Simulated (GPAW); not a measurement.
## Ti2NCl2 MXene monolayer: dipole along the normal against field, fitted and tested on a withheld row

System: Ti2NCl2 MXene monolayer, 2 Cl, 2 Ti and 1 N in the cell. Cell as run: a = 3.211, b = 3.211, c = 19.436 Å, angles 90.0, 90.0, 120.0°, 5 atoms. From the study “Ti2NCl2 MXene monolayer in an electric field”.

Method: GPAW, PAW setups; layer in a repeated cell with vacuum, relaxation of atoms and in-plane cell; induced dipole against applied field (GPAW 26.7.0). Settings shared by all rows: cutoff 500 eV. The cell holds an odd number of electrons, so without spin polarisation it must come out metallic and without a moment, whatever its true state. The layer's cell and atoms come from the relaxation; spin-orbit coupling and temperature are left out.

Computed values, one withheld:

| field (V/Å) | dipole along the normal (e·Å) |
| --- | --- |
| -0.2 | -0.0673 |
| -0.1 | -0.0336 |
| -0.05 | -0.0168 |
| 0 | 0.0005 |
| 0.05 | 0.0168 |
| 0.1 | ? |
| 0.2 | 0.0673 |
| 0.3 | 0.1009 |

**Question.** What dipole along the normal should the row at field = 0.1 V/Å hold? Fit a suitable law to the other rows.

**Law.** In a weak field the induced dipole is proportional to the field, so the points should lie on a straight line whose intercept is the permanent dipole. In symbols, p = c0 + c1 F, with dipole along the normal in e·Å.

**Fit.** Least squares on 7 rows: the means are 0.0285714 for F and 0.00968571 for the value; the sums about the means are Sxx = 0.179286 and Sxy = 0.0602929. So c1 = Sxy/Sxx = 0.336295 and c0 = 0.00968571 − c1 × 0.0285714 = 7.7291e-5.

| field (V/Å) | computed | fit | computed − fit |
| --- | --- | --- | --- |
| -0.2 | -0.0673 | -0.06718 | -0.00012 |
| -0.1 | -0.0336 | -0.03355 | -0.00005 |
| -0.05 | -0.0168 | -0.01674 | -0.00006 |
| 0 | 0.0005 | 0.00008 | 0.00042 |
| 0.05 | 0.0168 | 0.01689 | -0.00009 |
| 0.2 | 0.0673 | 0.06734 | -0.00004 |
| 0.3 | 0.1009 | 0.10097 | -0.00007 |

The slope, 0.336 e Å²/V, is the response of the cell; times 14.40 eV Å it is a polarisability volume α of 4.84 Å³. Over the cell's area of 8.926 Å², 4πα/A = 6.82 Å, which in a slab model is d (1 − 1/ε).

**Prediction.** At field = 0.1 V/Å the law predicts 0.03371 e·Å. The computed value is 0.0336 e·Å, 0.00011 below the prediction (0.3 % of it). The row lies between fitted rows, so this is an interpolation. The miss is smaller than the rms residual of the fit, 0.00017.

Measured cost of this study's runs, whether or not they are used above (GPAW, whole script, PBE, Ti2NCl2, 5 atoms, k-mesh 12×12, cutoff 500 eV): 8 runs, 34 s to 2.2 min each, on 1 thread of AMD EPYC 9B45 (Zen 5), shared host.

[Hosts, paths, dates, database ids (printed as entryN), source tags and the programs' standing remarks are cut or masked in the printed files.]
